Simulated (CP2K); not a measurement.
# Near-edge X-ray absorption of vinylketene by TDDFT

Wanted: line positions and strengths at the C K edge of vinylketene.

Calculated with CP2K 2026.2; linear-response TDDFT with core-valence separation, all-electron GAPW.

Report form: the programs' logs are mostly left out.

### Step 1. The starting structure

Bond lengths: C1–C2 1.338 Å, C2–C3 1.442 Å, C3–C4 1.300 Å, C4–O5 1.176 Å, C1–H6 1.086 Å, C1–H7 1.086 Å, C2–H8 1.090 Å, C3–H9 1.083 Å. Angles: C1–C2–C3 123.2°, C1–C2–H8 119.2°, C3–C2–H8 117.7°, C2–C1–H6 122.5°, C2–C1–H7 120.4°, H6–C1–H7 117.1°, C2–C3–C4 122.1°, C2–C3–H9 119.3°, C4–C3–H9 118.6°, C3–C4–O5 179.9°.

### Step 2. Geometry

The start structure is a rough guess, built from the bonding pattern.

Input file run.inp:

```
&GLOBAL
  PROJECT mol
  RUN_TYPE GEO_OPT
  PRINT_LEVEL LOW
  PREFERRED_DIAG_LIBRARY SCALAPACK
&END GLOBAL
&MOTION
  &GEO_OPT
    OPTIMIZER BFGS
    MAX_ITER 60
    MAX_FORCE 6.0E-4
    MAX_DR 6.0E-3
    RMS_DR 3.0E-3
  &END GEO_OPT
&END MOTION
&FORCE_EVAL
  &DFT
    BASIS_SET_FILE_NAME BASIS_MOLOPT_UZH
    POTENTIAL_FILE_NAME POTENTIAL_UZH
    CHARGE 0
    &MGRID
      CUTOFF 320
      REL_CUTOFF 40
    &END MGRID
    &SCF
      EPS_SCF 1.0E-6
      MAX_SCF 60
    &END SCF
    &XC
      &XC_FUNCTIONAL PBE
      &END XC_FUNCTIONAL
    &END XC
  &END DFT
  &SUBSYS
    &CELL
      ABC 13 13 13
      PERIODIC XYZ
    &END CELL
    &TOPOLOGY
      &CENTER_COORDINATES
      &END CENTER_COORDINATES
    &END TOPOLOGY
    &COORD
      C    -1.501100    0.432600   -0.457500
      C    -0.416400    0.234200    0.301000
      C     0.802500   -0.350500   -0.202100
      C     1.843800   -0.533500    0.554000
      O     2.786700   -0.699900    1.236000
      H    -1.535200    0.164600   -1.509100
      H    -2.396200    0.877100   -0.031300
      H    -0.442600    0.524100    1.351200
      H     0.858500   -0.648800   -1.242200
    &END COORD
    &KIND C
      BASIS_SET TZV2P-MOLOPT-PBE-GTH-q4
      POTENTIAL GTH-PBE-q4
    &END KIND
    &KIND O
      BASIS_SET TZV2P-MOLOPT-PBE-GTH-q6
      POTENTIAL GTH-PBE-q6
    &END KIND
    &KIND H
      BASIS_SET TZV2P-MOLOPT-PBE-GTH-q1
      POTENTIAL GTH-PBE-q1
    &END KIND
  &END SUBSYS
&END FORCE_EVAL
```

Started as:

```console
$ OMP_NUM_THREADS=2 cp2k.psmp -i run.inp -o run.out
```

Elapsed: 3.3 min, on 2 threads of Arm Neoverse V1, shared host; peak memory 1.2 GiB.

The optimisation converged. Bond lengths (Å): C1–C2 1.346, C2–C3 1.456, C3–C4 1.327, C4–O5 1.176, C–H 1.088 to 1.092.

### Step 3. C K edge, PBEh(45%), aug-cc-pVDZ

One atom of each bonding pattern is excited: C1 (bonded to C and 2 H), C2 (bonded to 2 C and H), C3 (bonded to 2 C and H) and C4 (bonded to C and O).

Input file run.inp:

```
&GLOBAL
  PROJECT mol
  RUN_TYPE ENERGY
  PRINT_LEVEL LOW
  PREFERRED_DIAG_LIBRARY SCALAPACK
&END GLOBAL
&FORCE_EVAL
  &DFT
    BASIS_SET_FILE_NAME EMSL_BASIS_SETS
    POTENTIAL_FILE_NAME POTENTIAL
    AUTO_BASIS RI_XAS MEDIUM
    CHARGE 0
    &MGRID
      CUTOFF 300
      REL_CUTOFF 50
      NGRIDS 5
    &END MGRID
    &QS
      METHOD GAPW
    &END QS
    &POISSON
      PERIODIC NONE
      PSOLVER WAVELET
    &END POISSON
    &SCF
      SCF_GUESS ATOMIC
      EPS_SCF 1.0E-07
      MAX_SCF 60
    &END SCF
    &XC
      &XC_FUNCTIONAL
        &HYB_GGA_XC_PBEH
          _BETA 0.45
        &END HYB_GGA_XC_PBEH
      &END XC_FUNCTIONAL
      &HF
        FRACTION 0.45
        &MEMORY
          MAX_MEMORY 4800
        &END MEMORY
      &END HF
    &END XC
    &XAS_TDP
      &DONOR_STATES
        DEFINE_EXCITED BY_INDEX
        ATOM_LIST 1 2 3 4
        STATE_TYPES 1s 1s 1s 1s
        N_SEARCH 5
        LOCALIZE
      &END DONOR_STATES
      TAMM_DANCOFF T
      N_EXCITED 30
      GRID C 150 200
      &KERNEL
        RI_REGION 3
        &XC_FUNCTIONAL
          &HYB_GGA_XC_PBEH
            _BETA 0.45
          &END HYB_GGA_XC_PBEH
        &END XC_FUNCTIONAL
        &EXACT_EXCHANGE
          FRACTION 0.45
        &END EXACT_EXCHANGE
      &END KERNEL
    &END XAS_TDP
    &LOCALIZE
    &END LOCALIZE
  &END DFT
  &SUBSYS
    &CELL
      ABC 14 14 14
      PERIODIC NONE
    &END CELL
    &TOPOLOGY
      &CENTER_COORDINATES
      &END CENTER_COORDINATES
    &END TOPOLOGY
    &COORD
      C    -1.528381    0.444903   -0.470509
      C    -0.433969    0.241210    0.285458
      C     0.807439   -0.349869   -0.193651
      C     1.868905   -0.546014    0.577994
      O     2.808459   -0.721712    1.262964
      H    -1.559664    0.173379   -1.526231
      H    -2.422987    0.890417   -0.040248
      H    -0.454224    0.530342    1.338267
      H     0.914423   -0.662655   -1.234044
    &END COORD
    &KIND C
      BASIS_SET aug-cc-pVDZ
      POTENTIAL ALL
    &END KIND
    &KIND O
      BASIS_SET aug-cc-pVDZ
      POTENTIAL ALL
    &END KIND
    &KIND H
      BASIS_SET aug-cc-pVDZ
      POTENTIAL ALL
    &END KIND
  &END SUBSYS
&END FORCE_EVAL
```

Elapsed: 87 s, on 2 threads; peak memory 1.8 GiB; 2.4 min of CPU time.

151 basis functions. The leading line of an atom is its first one with 35 % of the strongest within 2.5 eV of its lowest line over the strength cut. The first lines with a strength over 0.0015, states within 0.01 eV together:

```csv
atom,energy (eV),states,"strength, one atom"
C1 (bonded to C and 2 H),280.96,1,0.0475
,283.44,1,0.0049
,284.03,1,0.0048
,284.44,1,0.0119
,285.50,1,0.0061
,285.64,1,0.0062
,286.29,1,0.0033
C2 (bonded to 2 C and H),281.65,1,0.0524
,283.38,1,0.0081
,284.73,1,0.0148
,286.01,1,0.0031
,286.50,1,0.0018
,286.85,1,0.0016
,286.92,1,0.0080
C3 (bonded to 2 C and H),283.15,1,0.0224
,284.64,1,0.0055
,284.73,1,0.0216
,285.23,1,0.0122
,286.35,1,0.0035
,286.64,1,0.0071
,287.00,1,0.0026
C4 (bonded to C and O),282.16,1,0.0754
,284.88,1,0.0667
,289.03,1,0.0036
,291.34,1,0.0022
,292.77,1,0.0018
,293.62,1,0.0018
,294.30,1,0.0020
```

On this uncorrected scale the thresholds (GW2X ionisation energy less its shift, from the run below) lie at C1 285.9, C2 286.7, C3 286.7 and C4 289.9 eV; lines above them are discretised continuum.

Broadened with Gaussians of full width 0.5 eV, alike atoms added (oscillator strength per eV; rows of zeros left out):

```csv
E (eV),sum,C1,C2,C3
280.50,0.009,0.009,0.000,0.000
280.75,0.055,0.055,0.000,0.000
281.00,0.088,0.087,0.001,0.000
281.25,0.052,0.035,0.017,0.000
281.50,0.081,0.004,0.077,0.000
281.75,0.109,0.000,0.088,0.000
282.00,0.131,0.000,0.025,0.000
282.25,0.132,0.000,0.002,0.000
282.50,0.041,0.000,0.000,0.001
282.75,0.011,0.000,0.000,0.007
283.00,0.038,0.001,0.003,0.033
283.25,0.056,0.006,0.013,0.037
283.50,0.033,0.009,0.013,0.011
283.75,0.011,0.007,0.003,0.001
284.00,0.012,0.012,0.000,0.000
284.25,0.029,0.020,0.002,0.005
284.50,0.096,0.023,0.016,0.031
284.75,0.192,0.009,0.028,0.051
285.00,0.155,0.004,0.012,0.033
285.25,0.064,0.009,0.003,0.025
285.50,0.037,0.021,0.003,0.011
285.75,0.025,0.017,0.006,0.003
286.00,0.018,0.007,0.007,0.003
286.25,0.022,0.008,0.005,0.009
286.50,0.039,0.015,0.007,0.017
286.75,0.058,0.026,0.016,0.016
287.00,0.047,0.020,0.017,0.010
287.25,0.034,0.008,0.010,0.015
287.50,0.049,0.006,0.012,0.030
287.75,0.049,0.009,0.014,0.026
288.00,0.043,0.009,0.016,0.017
288.25,0.026,0.007,0.011,0.008
288.50,0.020,0.004,0.009,0.006
288.75,0.035,0.001,0.011,0.020
289.00,0.047,0.001,0.010,0.029
289.25,0.036,0.005,0.006,0.020
289.50,0.023,0.008,0.004,0.008
289.75,0.014,0.006,0.003,0.002
290.00,0.016,0.003,0.005,0.004
290.25,0.024,0.003,0.007,0.011
290.50,0.024,0.005,0.005,0.012
290.75,0.018,0.003,0.003,0.011
291.00,0.041,0.008,0.008,0.021
291.25,0.085,0.026,0.013,0.039
291.50,0.077,0.023,0.009,0.040
```

### Step 4. GW2X correction, C K edge

Changed: GW2X switched on. The orbitals of the earlier run with this functional and basis are copied in, so most of the SCF is skipped.

Changes to run.inp since step 3:

```diff
@@ -25,3 +25,3 @@
     &SCF
-      SCF_GUESS ATOMIC
+      SCF_GUESS RESTART
       EPS_SCF 1.0E-07
@@ -64,2 +64,4 @@
       &END KERNEL
+      &GW2X
+      &END GW2X
     &END XAS_TDP
```

Run time: 29 s. Hardware: 2 threads; peak memory 1.8 GiB; 50 s of CPU time.

The closing ENERGY line (-228.624 Ha) differs from the SCF total energy (-229.769 Ha); it is printed after the GW2X step and isn't used here.

Against PBEh(45%) in aug-cc-pVDZ, the leading lines move by +5.86 eV (C1, to 286.82), +5.96 eV (C2, to 287.61), +5.80 eV (C3, to 288.95) and +6.63 eV (C4, to 288.79).

```csv
atom,GW2X shift (eV),core ionisation energy (eV),leading line (eV),term value (eV)
C1,5.87,291.76,286.82,4.94
C2,5.96,292.70,287.61,5.09
C3,5.81,292.48,288.95,3.53
C4,6.62,296.54,288.79,7.75
```

### Step 5. Another functional, C K edge

Changed: functional from PBEh(45%) to PBE.

Changes to run.inp since step 3:

```diff
@@ -31,12 +31,5 @@
       &XC_FUNCTIONAL
-        &HYB_GGA_XC_PBEH
-          _BETA 0.45
-        &END HYB_GGA_XC_PBEH
+        &PBE
+        &END PBE
       &END XC_FUNCTIONAL
-      &HF
-        FRACTION 0.45
-        &MEMORY
-          MAX_MEMORY 4800
-        &END MEMORY
-      &END HF
     &END XC
@@ -56,9 +49,5 @@
         &XC_FUNCTIONAL
-          &HYB_GGA_XC_PBEH
-            _BETA 0.45
-          &END HYB_GGA_XC_PBEH
+          &PBE
+          &END PBE
         &END XC_FUNCTIONAL
-        &EXACT_EXCHANGE
-          FRACTION 0.45
-        &END EXACT_EXCHANGE
       &END KERNEL
```

It took 69 s on 2 threads; peak memory 1.4 GiB.

Against PBEh(45%) in aug-cc-pVDZ, the leading lines move by -12.90 eV (C1, to 268.06) and -11.48 eV (C4, to 270.68); the strength of C1's goes from 0.0475 to 0.0224. For C2 and C3 the rule picks another line of the list in the two runs, so no shift is given. The next line of C1 over the strength cut lies 1.10 eV higher, against 2.48.

### Step 6. Another basis, C K edge

Changed: basis from aug-cc-pVDZ to 6-31G*.

Changes to run.inp since step 3:

```diff
@@ -89,3 +89,3 @@
     &KIND C
-      BASIS_SET aug-cc-pVDZ
+      BASIS_SET 6-31G*
       POTENTIAL ALL
@@ -93,3 +93,3 @@
     &KIND O
-      BASIS_SET aug-cc-pVDZ
+      BASIS_SET 6-31G*
       POTENTIAL ALL
@@ -97,3 +97,3 @@
     &KIND H
-      BASIS_SET aug-cc-pVDZ
+      BASIS_SET 6-31G*
       POTENTIAL ALL
```

Elapsed: 48 s, on 2 threads; peak memory 1.5 GiB.

Against PBEh(45%) in aug-cc-pVDZ, the leading lines move by -0.03 eV (C1, to 280.93), +0.08 eV (C2, to 281.73), +0.04 eV (C3, to 283.19) and +0.04 eV (C4, to 282.20). The next line of C1 over the strength cut lies 2.54 eV higher, against 2.48.

```csv
atom,energy (eV),states,"strength, one atom"
C1 (bonded to C and 2 H),280.93,1,0.0472
,283.47,1,0.0034
,285.50,1,0.0256
,285.79,1,0.0222
C2 (bonded to 2 C and H),281.73,1,0.0510
,283.35,1,0.0088
,285.88,1,0.0310
,286.51,1,0.0081
C3 (bonded to 2 C and H),283.19,1,0.0225
,285.24,1,0.0262
,286.31,1,0.0234
,286.75,1,0.0249
C4 (bonded to C and O),282.20,1,0.0750
,285.01,1,0.0661
,289.97,1,0.0052
,292.63,1,0.0036
```

### Step 7. The C K edge level by level

```csv
level,exact exchange (%),C1 (eV),C2 (eV),C3 (eV),C4 (eV)
PBE,0,268.06,268.87*,270.81*,270.68
PBEh(45%),45,280.96,281.65,283.15,282.16
PBEh(45%) + GW2X,45,286.82,287.61,288.95,288.79
```

Leading lines; a star marks one with a weaker line over the strength cut below it.

### Step 8. Summary of results

```
C 1s ionisation energy, PBEh(45%) + GW2X  : C1 291.76, C2 292.70, C3 292.48 and C4 296.54 eV
C K edge, leading lines, PBEh(45%) + GW2X : C1 286.82 eV, C2 287.61 eV, C3 288.95 eV and C4 288.79 eV
```

What this shows: At the C K edge the leading line of C1 moves from 268.1 eV (PBE) to 281.0 eV (PBEh(45%)); with GW2X it lies at 286.8 eV (PBEh(45%)). At PBEh(45%) + GW2X the leading lines run from C1 (bonded to C and 2 H) to C3 (bonded to 2 C and H) over 2.13 eV. Lines are vertical, at one geometry, with no vibrational structure. GW2X ionisation energies and lines can be off by 1 to 2 eV either way, and a good line position may hide errors that cancel. These values hold no scalar relativity, about 0.1 eV for C 1s. Rydberg lines, and the discretised continuum above threshold, depend on the basis and the box.

[Logs are printed without paths, hosts, clocks, repeated set-up lines and the standing remarks that a program may print on its own settings, such as how far it seeks lower states.]

[Hosts, paths, dates, database ids (printed as entryN), source tags and the programs' standing remarks are cut or masked in the printed files.]
